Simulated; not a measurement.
# What LaLuN2 (built on the sites of a database entry of LaN) distorts into, part 2 of 3

Which phase does LaLuN2 (built on the sites of a database entry of LaN) fall into along its unstable mode, and how much energy does it gain?

DFT PBEsol, scalar-relativistic, plane waves, PAW.

So far, highest frequency on the path or at a solved wavevector (cm⁻¹): step 2 (response at finite wavevector) 628. Also lowest frequency on the path (cm⁻¹): step 2 -81.8.

The structure was built from a prototype and need not be the compound's stable phase.

## Step 5: Energy along the mode, all amplitudes (two of the runs are shown above)

An imaginary frequency means negative curvature, so the energy should fall and then rise again as anharmonic terms take over.

Numbers from this step:

- depth at the lowest point sampled: 42.12 meV/atom
- largest atomic shift at that point: 0.6 Å

The energy from the parent by largest atomic shift:

```
largest atomic shift (Å)  energy from the parent (meV/atom)
                   0.000                                  0
                   0.040                             -0.247
                   0.080                             -0.983
                   0.140                              -2.98
                   0.220                              -7.20
                   0.320                              -14.7
                   0.450                              -27.0
                   0.600                              -42.1
```

Displacement at unit largest shift by atom:

| atom | x (Å) | y (Å) | z (Å) | size |
| --- | --- | --- | --- | --- |
| Lu1 | -0.30 | 0.00 | 0.00 | 0.30 |
| Lu2 | 0.30 | 0.00 | 0.00 | 0.30 |
| La3 | 0.00 | -0.38 | 0.00 | 0.38 |
| La4 | 0.00 | 0.38 | 0.00 | 0.38 |
| N5 | 0.00 | 0.00 | 0.00 | 0.00 |
| N6 | 0.00 | 0.00 | 0.00 | 0.00 |
| N7 | 0.00 | 0.00 | 1.00 | 1.00 |
| N8 | 0.00 | 0.00 | -1.00 | 1.00 |

The lowest of the steps tried is the last one, at 0.6 Å, 42.1 meV/atom below the parent; the bottom of the well need not coincide with a step.

## Step 6: Relaxing from the distorted cell

Starting from the lowest point found, all atoms and the cell are let go, so that strain and other modes of the same symmetry can join in.

The input, input.yaml:

```yaml
crystal:
  lattice:
    - [0.0, 0.0, -3.5439062354]
    - [-4.2711669092, -4.2711669092, 0.0]
    - [-4.2711669092, 4.2711669092, 0.0]
  atoms:
    - { symbol: Lu, position: [0.7815980506, 0.2713942747, 0.2713942747] }
    - { symbol: Lu, position: [0.7815980506, 0.7286057253, 0.7286057253] }
    - { symbol: La, position: [0.284673409, 0.7764869351, 0.2235130649] }
    - { symbol: La, position: [0.284673409, 0.2235130649, 0.7764869351] }
    - { symbol: "N", position: [0.9668642702, 0.0, 0.5] }
    - { symbol: "N", position: [0.9668642702, 0.5, 0.0] }
    - { symbol: "N", position: [0.7975595651, 0.0, 0.0] }
    - { symbol: "N", position: [1.1361689753, 0.5, 0.5] }
kpoints:
  mp_grid: { grid: [8, 6, 6] }
hamiltonian:
  xc: pbesol
scf:
  occupations: { method: fixed }
output:
  forces: true
  stress: true
  eigenvalues: true
relax:
  adjacent_minimum: "off"
  f_tol: 0.002
  max_steps: 120
  cell: { stress_tol: 0.03 }
```

On the command line:

```sh
$ dft run input.yaml --threads 8 --pin off --max-ram 14336MiB --backend cpu --events-out ev --progress --plain --runs-dir out
```

Numbers of over 12 decimals in the logs are rounded to 6 here.

Output:

```text
[...]
Crystal: 8 atoms, lattice volume = 129.302 Å³
Basis set: ecut = 420 eV, 2551 PW (Γ), exchange–correlation on 48×90×90 points (8 copies of the dense FFT grid, shifted against one another)
Bands: 56, of which v1, the nominal top of the filled ones, is band 46 counted from 1 (45 counted from 0)
Symmetry: 4 space group operations
[...]
k-points: 65 of 288 (time reversal used)
[...]
SCF iter   1: F=—  HF=-43070.081324 eV  |F-HF|=—  |Δ(HF+E_count)|=         —  Δρ=1.17e-2  dr2=1.85e-1  ethr=1.77e-3  ⟨swp⟩=6.3  Hψ=14494  notcnv=0  defer=466
[...]
SCF iter  10: F=-43070.036873 eV  HF=-43070.036873 eV  |F-HF|=2.09e-8  |Δ(HF+E_count)|=   4.82e-9  Δρ=4.44e-6  dr2=2.90e-8  ethr=1.09e-10  ⟨swp⟩=6.0  Hψ=16956  notcnv=0
SCF 1 converged in 10 iterations: F = -43070.036873 eV  dr2 = 2.90e-8
[...]
relax step   1: F+E_penalty+E_count = -43070.03687305 eV  Δ(F+E_penalty+E_count) = +0.000e0 eV  max|allowed force component| = 8.381e-1 eV/Å  Δτ_max = 0.0000 Å  P = -1.400 GPa  Ω = 129.302 Å³  (10 SCF iters, dr2 threshold 1.00e-7 eV, accepted)
Crystal: 8 atoms, lattice volume = 125.330 Å³
Basis set: ecut = 420 eV, 2449 PW (Γ), exchange–correlation on 48×90×90 points (8 copies of the dense FFT grid, shifted against one another)
[...]
iter 1 solved again at ethr=2.25e-4 eV; its pass at ethr=3.10e-3 eV (dr2=2.07e-1 eV) is discarded
[...]
SCF iter   8: F=-43070.443499 eV  HF=-43070.443500 eV  |F-HF|=1.50e-7  |Δ(HF+E_count)|=   2.57e-6  Δρ=2.34e-5  dr2=6.38e-7  ethr=8.70e-10  ⟨swp⟩=29.1  Hψ=48061  notcnv=0
SCF 2 converged in 8 iterations: F = -43070.443499 eV  dr2 = 6.38e-7
relax step   2: F+E_penalty+E_count = -43070.44349938 eV  Δ(F+E_penalty+E_count) = -4.066e-1 eV  max|allowed force component| = 1.119e0 eV/Å  Δτ_max = 0.1933 Å  P = +1.890 GPa  Ω = 125.330 Å³  energy of the carried Pulay correction = +8.152e-3 eV  (8 SCF iters, dr2 threshold 8.00e-7 eV, accepted)
Crystal: 8 atoms, lattice volume = 121.764 Å³
Basis set: ecut = 420 eV, 2393 PW (Γ), exchange–correlation on 48×90×90 points (8 copies of the dense FFT grid, shifted against one another)
[...]
SCF iter   9: F=-43070.853835 eV  HF=-43070.853835 eV  |F-HF|=1.81e-7  |Δ(HF+E_count)|=   2.19e-7  Δρ=1.31e-5  dr2=2.15e-7  ethr=8.70e-10  ⟨swp⟩=31.5  Hψ=45414  notcnv=0
SCF 3 converged in 9 iterations: F = -43070.853835 eV  dr2 = 2.15e-7
relax step   3: F+E_penalty+E_count = -43070.85383478 eV  Δ(F+E_penalty+E_count) = -4.103e-1 eV  max|allowed force component| = 8.662e-1 eV/Å  Δτ_max = 0.1962 Å  P = +4.843 GPa  Ω = 121.764 Å³  energy of the carried Pulay correction = +1.569e-2 eV  (9 SCF iters, dr2 threshold 8.00e-7 eV, accepted)
[... from here on, the SCF cycles and remarks between the steps are left out ...]
relax step   4: F+E_penalty+E_count = -43071.04603119 eV  Δ(F+E_penalty+E_count) = -1.922e-1 eV  max|allowed force component| = 1.191e0 eV/Å  Δτ_max = 0.1953 Å  P = +4.749 GPa  Ω = 121.356 Å³  energy of the carried Pulay correction = +1.657e-2 eV  (9 SCF iters, dr2 threshold 8.00e-7 eV, accepted)
relax step   5: F+E_penalty+E_count = -43071.23978136 eV  Δ(F+E_penalty+E_count) = -1.938e-1 eV  max|allowed force component| = 1.778e-1 eV/Å  Δτ_max = 0.2000 Å  P = +1.019 GPa  Ω = 122.898 Å³  energy of the carried Pulay correction = +1.327e-2 eV  (9 SCF iters, dr2 threshold 8.00e-7 eV, accepted)
relax step   6: F+E_penalty+E_count = -43071.29649743 eV  Δ(F+E_penalty+E_count) = -5.672e-2 eV  max|allowed force component| = 2.005e-1 eV/Å  Δτ_max = 0.2000 Å  P = +0.110 GPa  Ω = 124.411 Å³  energy of the carried Pulay correction = +1.007e-2 eV  (10 SCF iters, dr2 threshold 8.00e-7 eV, accepted)
relax step   7: F+E_penalty+E_count = -43071.33271456 eV  Δ(F+E_penalty+E_count) = -3.622e-2 eV  max|allowed force component| = 6.543e-2 eV/Å  Δτ_max = 0.1724 Å  P = +1.160 GPa  Ω = 124.359 Å³  energy of the carried Pulay correction = +1.018e-2 eV  (8 SCF iters, dr2 threshold 8.00e-7 eV, accepted)
relax step   8: F+E_penalty+E_count = -43071.33315753 eV  Δ(F+E_penalty+E_count) = -4.430e-4 eV  max|allowed force component| = 1.512e-1 eV/Å  Δτ_max = 0.0598 Å  P = -0.584 GPa  Ω = 126.004 Å³  energy of the carried Pulay correction = +6.751e-3 eV  (8 SCF iters, dr2 threshold 8.00e-7 eV, accepted)
relax step   9: F+E_penalty+E_count = -43071.33816445 eV  Δ(F+E_penalty+E_count) = -5.007e-3 eV  max|allowed force component| = 8.090e-2 eV/Å  Δτ_max = 0.0520 Å  P = -0.086 GPa  Ω = 125.788 Å³  energy of the carried Pulay correction = +7.199e-3 eV  (8 SCF iters, dr2 threshold 8.00e-7 eV, accepted)
relax step  10: F+E_penalty+E_count = -43071.33897445 eV  Δ(F+E_penalty+E_count) = -8.100e-4 eV  max|allowed force component| = 1.776e-2 eV/Å  Δτ_max = 0.0376 Å  P = -0.004 GPa  Ω = 125.928 Å³  energy of the carried Pulay correction = +6.909e-3 eV  (7 SCF iters, dr2 threshold 4.32e-7 eV, accepted)
relax step  11: F+E_penalty+E_count = -43071.33893841 eV  Δ(F+E_penalty+E_count) = +3.605e-5 eV  max|allowed force component| = 9.285e-3 eV/Å  Δτ_max = 0.0042 Å  P = +0.000 GPa  Ω = 125.966 Å³  energy of the carried Pulay correction = +6.830e-3 eV  (7 SCF iters, dr2 threshold 1.97e-8 eV, accepted)
relax step  12: F+E_penalty+E_count = -43071.33896297 eV  Δ(F+E_penalty+E_count) = -2.456e-5 eV  max|allowed force component| = 2.935e-3 eV/Å  Δτ_max = 0.0028 Å  P = +0.006 GPa  Ω = 125.971 Å³  energy of the carried Pulay correction = +6.820e-3 eV  (8 SCF iters, dr2 threshold 5.39e-9 eV, accepted)
relax step  13: F+E_penalty+E_count = -43071.33893771 eV  Δ(F+E_penalty+E_count) = +2.526e-5 eV  max|allowed force component| = 6.784e-4 eV/Å  Δτ_max = 0.0017 Å  P = +0.000 GPa  Ω = 125.984 Å³  energy of the carried Pulay correction = +6.792e-3 eV  (8 SCF iters, dr2 threshold 5.38e-10 eV, accepted)
relax step  14: F+E_penalty+E_count = -43071.37431779 eV  Δ(F+E_penalty+E_count) = -3.538e-2 eV  max|allowed force component| = 4.412e-3 eV/Å  Δτ_max = 0.0000 Å  P = +0.278 GPa  Ω = 125.984 Å³  stress off target by 8.52e-1 GPa  SCF on the basis re-selected at this cell (its energy is not comparable with the rows above)  (10 SCF iters)
relax step  15: F+E_penalty+E_count = -43071.37923589 eV  Δ(F+E_penalty+E_count) = -4.918e-3 eV  max|allowed force component| = 3.831e-2 eV/Å  Δτ_max = 0.1029 Å  P = -0.075 GPa  Ω = 126.722 Å³  energy of the carried Pulay correction = -1.368e-3 eV  (8 SCF iters, dr2 threshold 8.00e-7 eV, accepted)
[...]
relax step  19: F+E_penalty+E_count = -43071.39047646 eV  Δ(F+E_penalty+E_count) = -5.010e-3 eV  max|allowed force component| = 2.079e-2 eV/Å  Δτ_max = 0.1119 Å  P = +0.069 GPa  Ω = 127.608 Å³  energy of the carried Pulay correction = -2.869e-3 eV  (8 SCF iters, dr2 threshold 5.29e-7 eV, accepted)
relax step  20: F+E_penalty+E_count = -43071.38284013 eV  Δ(F+E_penalty+E_count) = +7.636e-3 eV  max|allowed force component| = 2.168e-1 eV/Å  Δτ_max = 0.1952 Å  P = -0.593 GPa  Ω = 127.976 Å³  energy of the carried Pulay correction = -3.460e-3 eV  (10 SCF iters, dr2 threshold 5.96e-8 eV, rejected (line search))
relax step  21: F+E_penalty+E_count = -43071.39246404 eV  Δ(F+E_penalty+E_count) = -1.988e-3 eV  max|allowed force component| = 1.205e-2 eV/Å  Δτ_max = 0.0769 Å  P = -0.013 GPa  Ω = 127.668 Å³  energy of the carried Pulay correction = -2.948e-3 eV  (14 SCF iters, accepted)
relax step  22: F+E_penalty+E_count = -43071.39260285 eV  Δ(F+E_penalty+E_count) = -1.388e-4 eV  max|allowed force component| = 3.395e-2 eV/Å  Δτ_max = 0.0974 Å  P = -0.096 GPa  Ω = 127.714 Å³  energy of the carried Pulay correction = -2.999e-3 eV  (11 SCF iters, dr2 threshold 9.08e-9 eV, accepted)
relax step  23: F+E_penalty+E_count = -43071.39328598 eV  Δ(F+E_penalty+E_count) = -6.831e-4 eV  max|allowed force component| = 2.711e-2 eV/Å  Δτ_max = 0.0413 Å  P = -0.021 GPa  Ω = 127.670 Å³  energy of the carried Pulay correction = -2.941e-3 eV  (8 SCF iters, dr2 threshold 2.00e-7 eV, accepted)
relax step  24: F+E_penalty+E_count = -43071.39349575 eV  Δ(F+E_penalty+E_count) = -2.098e-4 eV  max|allowed force component| = 2.572e-3 eV/Å  Δτ_max = 0.0166 Å  P = +0.010 GPa  Ω = 127.663 Å³  energy of the carried Pulay correction = -2.926e-3 eV  (7 SCF iters, dr2 threshold 4.59e-8 eV, accepted)
relax step  25: F+E_penalty+E_count = -43071.39348164 eV  Δ(F+E_penalty+E_count) = +1.412e-5 eV  max|allowed force component| = 1.480e-2 eV/Å  Δτ_max = 0.0263 Å  P = -0.008 GPa  Ω = 127.672 Å³  energy of the carried Pulay correction = -2.940e-3 eV  (11 SCF iters, dr2 threshold 4.13e-10 eV, accepted)
relax step  26: F+E_penalty+E_count = -43071.39349645 eV  Δ(F+E_penalty+E_count) = -1.481e-5 eV  max|allowed force component| = 7.084e-3 eV/Å  Δτ_max = 0.0080 Å  P = -0.015 GPa  Ω = 127.684 Å³  energy of the carried Pulay correction = -2.966e-3 eV  (7 SCF iters, dr2 threshold 1.37e-8 eV, accepted)
relax step  27: F+E_penalty+E_count = -43071.39352068 eV  Δ(F+E_penalty+E_count) = -2.424e-5 eV  max|allowed force component| = 4.575e-3 eV/Å  Δτ_max = 0.0020 Å  P = +0.011 GPa  Ω = 127.670 Å³  energy of the carried Pulay correction = -2.941e-3 eV  (7 SCF iters, dr2 threshold 3.14e-9 eV, rejected (line search))
relax step  28: F+E_penalty+E_count = -43071.39352470 eV  Δ(F+E_penalty+E_count) = -2.825e-5 eV  max|allowed force component| = 1.023e-4 eV/Å  Δτ_max = 0.0006 Å  P = +0.001 GPa  Ω = 127.671 Å³  energy of the carried Pulay correction = -2.941e-3 eV  (9 SCF iters, accepted)
relax step  29: F+E_penalty+E_count = -43071.40038967 eV  Δ(F+E_penalty+E_count) = -6.865e-3 eV  max|allowed force component| = 8.311e-4 eV/Å  Δτ_max = 0.0000 Å  P = +0.072 GPa  Ω = 127.671 Å³  stress off target by 1.69e-1 GPa  SCF on the basis re-selected at this cell (its energy is not comparable with the rows above)  (8 SCF iters)
relax step  30: F+E_penalty+E_count = -43071.40042482 eV  Δ(F+E_penalty+E_count) = -3.515e-5 eV  max|allowed force component| = 1.480e-3 eV/Å  Δτ_max = 0.0025 Å  P = -0.000 GPa  Ω = 127.716 Å³  energy of the carried Pulay correction = -6.939e-5 eV  (6 SCF iters, dr2 threshold 7.12e-8 eV, accepted)
relax step  31: F+E_penalty+E_count = -43071.40042015 eV  Δ(F+E_penalty+E_count) = +4.667e-6 eV  max|allowed force component| = 2.526e-3 eV/Å  Δτ_max = 0.0025 Å  P = -0.000 GPa  Ω = 127.718 Å³  energy of the carried Pulay correction = -7.726e-5 eV  (9 SCF iters, accepted)
relax step  32: F+E_penalty+E_count = -43071.40041067 eV  Δ(F+E_penalty+E_count) = +9.482e-6 eV  max|allowed force component| = 1.946e-4 eV/Å  Δτ_max = 0.0008 Å  P = +0.000 GPa  Ω = 127.724 Å³  energy of the carried Pulay correction = -8.844e-5 eV  (7 SCF iters, dr2 threshold 3.99e-10 eV, accepted)
[...]
SCF iter   1: F=—  HF=-43071.400499 eV  |F-HF|=—  |Δ(HF+E_count)|=         —  Δρ=1.32e-5  dr2=1.99e-8  ethr=3.48e-7  ⟨swp⟩=4.6  Hψ=27640  notcnv=0  defer=518
eigensolver tolerance schedule: the retry pair's looser diagonalisation over-reported the residual by 16139.11 of it (diagonalisation noise at an unbounded share of the residual, at the tolerance the schedule requests for it); recorded, not acted on — ethr = c·dr2/N_el stays at c = 1.0e-1
[...]
SCF iter   2: F=—  HF=-43071.400467 eV  |F-HF|=—  |Δ(HF+E_count)|=   3.21e-5  Δρ=7.13e-6  dr2=9.87e-9  ethr=2.16e-11  ⟨swp⟩=4.9  Hψ=13871  notcnv=0  defer=503
[...]
SCF iter   6: F=-43071.400467 eV  HF=-43071.400467 eV  |F-HF|=7.28e-12  |Δ(HF+E_count)|=  5.82e-11  Δρ=6.69e-8  dr2=3.77e-12  ethr=1.00e-12  ⟨swp⟩=22.1  Hψ=36857  notcnv=0
SCF 33 converged in 6 iterations: F = -43071.400467 eV  dr2 = 3.77e-12
relax step  33: F+E_penalty+E_count = -43071.40046678 eV  Δ(F+E_penalty+E_count) = -5.611e-5 eV  max|allowed force component| = 1.640e-4 eV/Å  Δτ_max = 0.0000 Å  P = +0.000 GPa  Ω = 127.724 Å³  stress off target by 3.88e-3 GPa  SCF on the basis re-selected at this cell (its energy is not comparable with the rows above)  (6 SCF iters)
[...]
SCF converged after 6 iterations
Free energy (F): -43071.400467 eV
[...]
Internal energy: -43071.400467 eV  (E = F + TS)
E sigma→0 (E₀):  -43071.400467 eV
Fermi energy:    13.965954 eV
[...]
--- Forces (eV/Å), atoms counted from 1 ---
  atom   1  Lu     0.00006287     0.00000000     0.00007574
  atom   2  Lu    -0.00006287     0.00000000     0.00007574
  atom   3  La    -0.00000000    -0.00001686     0.00003529
  atom   4  La    -0.00000000     0.00001686     0.00003529
  atom   5  N      0.00000000     0.00000000    -0.00004559
  atom   6  N      0.00000000     0.00000000    -0.00004559
  atom   7  N      0.00000000     0.00000000     0.00003331
  atom   8  N      0.00000000     0.00000000    -0.00016393
  max |Σ_I F_I| component: 2.58e-7 eV/Å
--- Stress (GPa, compression-positive) ---
       -0.003880       0.000000       0.000000
        0.000000       0.003335       0.000000
        0.000000       0.000000       0.001111
  P = ⅓ Tr σ = 0.0002 GPa (0.002 kbar)
--- Band table (eV; the first three rows and the last of 65) ---
  k-point 0: bands = [... 42 lower, 12.7708, 13.2535, 13.3426, 13.4762, 14.7212, 16.1162, 16.5535, 17.0929, ... 6 higher]
  k-point 1: bands = [... 42 lower, 12.6482, 13.0100, 13.2748, 13.3303, 14.7878, 16.4468, 16.5150, 16.6996, ... 6 higher]
  k-point 2: bands = [... 42 lower, 12.4992, 12.5385, 12.8932, 13.1040, 15.0335, 16.0674, 16.3336, 17.0284, ... 6 higher]
  k-point 64: bands = [... 42 lower, 12.2401, 12.7323, 13.8285, 13.9516, 14.0114, 15.7125, 17.4109, 17.6761, ... 6 higher]
--- Relaxed structure (30 steps of the walk, 28 accepted, 3 SCFs on fresh bases) ---
  F+E_penalty+E_count = -43071.40046678 eV   max|allowed force component| = 1.640e-4 eV/Å   (the final SCF, on the basis selected at the relaxed cell)
  cell:  # Å, volume = 127.7239 Å³
    - [0.0, 0.0, -3.628865]
    - [-3.617012, -4.865430, 0.0]
    - [-3.617012, 4.865430, 0.0]
  atoms:
    - { symbol: Lu, position: [0.832840, 0.250056, 0.250056] }
    - { symbol: Lu, position: [0.832840, 0.749944, 0.749944] }
    - { symbol: La, position: [0.341278, 0.750037, 0.249963] }
    - { symbol: La, position: [0.341278, 0.249963, 0.750037] }
    - { symbol: N, position: [0.867242, 0.0, 0.5] }
    - { symbol: N, position: [0.867242, 0.5, 0.0] }
    - { symbol: N, position: [0.458835, 0, 0] }
    - { symbol: N, position: [1.458444, 0.5, 0.5] }
```

Elapsed: 5.1 min, on 8 threads of Intel Xeon Platinum 8259CL at 2.50GHz (Skylake/Cascade Lake), shared host; peak memory 0.98 GiB; 39 min of CPU time.

Relaxation path (22 of 33):

| step | energy less that of the first step (eV) | largest force component (eV/Å) | pressure (GPa) | volume (Å³) |
| --- | --- | --- | --- | --- |
| 1 | 0.0000 | 0.8381 | -1.40 | 129.30 |
| 3 | -0.8170 | 0.8662 | 4.84 | 121.76 |
| 4 | -1.0092 | 1.1912 | 4.75 | 121.36 |
| 6 | -1.2596 | 0.2005 | 0.11 | 124.41 |
| 7 | -1.2958 | 0.0654 | 1.16 | 124.36 |
| 9 | -1.3013 | 0.0809 | -0.09 | 125.79 |
| 10 | -1.3021 | 0.0178 | 0.00 | 125.93 |
| 12 | -1.3021 | 0.0029 | 0.01 | 125.97 |
| 13 | -1.3021 | 0.0007 | 0.00 | 125.98 |
| 15 | -1.3424 | 0.0383 | -0.07 | 126.72 |
| 16 | -1.3448 | 0.0160 | -0.10 | 127.12 |
| 18 | -1.3486 | 0.0920 | -0.17 | 127.48 |
| 19 | -1.3536 | 0.0208 | 0.07 | 127.61 |
| 21 | -1.3556 | 0.0121 | -0.01 | 127.67 |
| 22 | -1.3557 | 0.0340 | -0.10 | 127.71 |
| 24 | -1.3566 | 0.0026 | 0.01 | 127.66 |
| 25 | -1.3566 | 0.0148 | -0.01 | 127.67 |
| 27 | -1.3566 | 0.0046 | 0.01 | 127.67 |
| 28 | -1.3567 | 0.0001 | 0.00 | 127.67 |
| 30 | -1.3636 | 0.0015 | 0.00 | 127.72 |
| 31 | -1.3635 | 0.0025 | 0.00 | 127.72 |
| 33* | -1.3636 | 0.0002 | 0.00 | 127.72 |

Relaxation steps marked * repeat the geometry before them on a plane-wave basis chosen anew for their cell, so energy and pressure can jump there. Other such steps can lie between the rows shown. Relaxation steps 20, 27 were tried and not accepted.

The run keeps the 4 symmetry operations that it works with, so distortions that break them were not tested.

| cell as run | before | after | change |
| --- | --- | --- | --- |
| a (Å) | 3.544 | 3.629 | +2.4 % |
| b (Å) | 6.040 | 6.063 | +0.4 % |
| c (Å) | 6.040 | 6.063 | +0.4 % |
| α (°) | 90.00 | 106.74 | +18.6 % |
| volume (Å³/atom) | 16.16 | 15.97 | -1.2 % |

The atoms that moved most (Å, as changes of fractional coordinates times the final cell):

| atom | dx | dy | dz | length |
| --- | --- | --- | --- | --- |
| N7 | 0.000 | 0.000 | 1.229 | 1.229 |
| N8 | 0.000 | 0.000 | -1.169 | 1.169 |
| N5 | 0.000 | 0.000 | 0.362 | 0.362 |
| N6 | 0.000 | 0.000 | 0.362 | 0.362 |
| La3 | 0.000 | 0.257 | -0.205 | 0.329 |
| La4 | 0.000 | -0.257 | -0.205 | 0.329 |
| Lu1 | 0.154 | 0.000 | -0.186 | 0.242 |
| Lu2 | -0.154 | 0.000 | -0.186 | 0.242 |

The relaxed structure:

```cif
data_structure
_symmetry_space_group_name_H-M 'P 1'
_symmetry_Int_Tables_number 1
_cell_length_a 3.6289
_cell_length_b 6.0626
_cell_length_c 6.0626
_cell_angle_alpha 106.745
_cell_angle_beta 90.000
_cell_angle_gamma 90.000
_cell_volume 127.72
loop_
_atom_site_label
_atom_site_type_symbol
_atom_site_fract_x
_atom_site_fract_y
_atom_site_fract_z
_atom_site_occupancy
Lu1 Lu 0.83284 0.25006 0.25006 1
Lu2 Lu 0.83284 0.74994 0.74994 1
La3 La 0.34128 0.75004 0.24996 1
La4 La 0.34128 0.24996 0.75004 1
N5 N 0.86724 0.00000 0.50000 1
N6 N 0.86724 0.50000 0.00000 1
N7 N 0.45884 0.00000 0.00000 1
N8 N 0.45844 0.50000 0.50000 1
```

Numbers from this step:

```yaml
pressure: 1.89e-4 GPa
gap_on_the_k_mesh: 0.04541 eV
volume_per_atom: 15.97 Å³
```

The distorted start has space group Cmm2; the relaxation ends in Pmm2.

[end of part 2 of 3]

[Logs are printed without paths, hosts, clocks, repeated set-up lines and the standing remarks that a program may print on its own settings, such as how far it seeks lower states.]

[Hosts, paths, dates, database ids (printed as entryN), source tags and the programs' standing remarks are cut or masked in the printed files.]
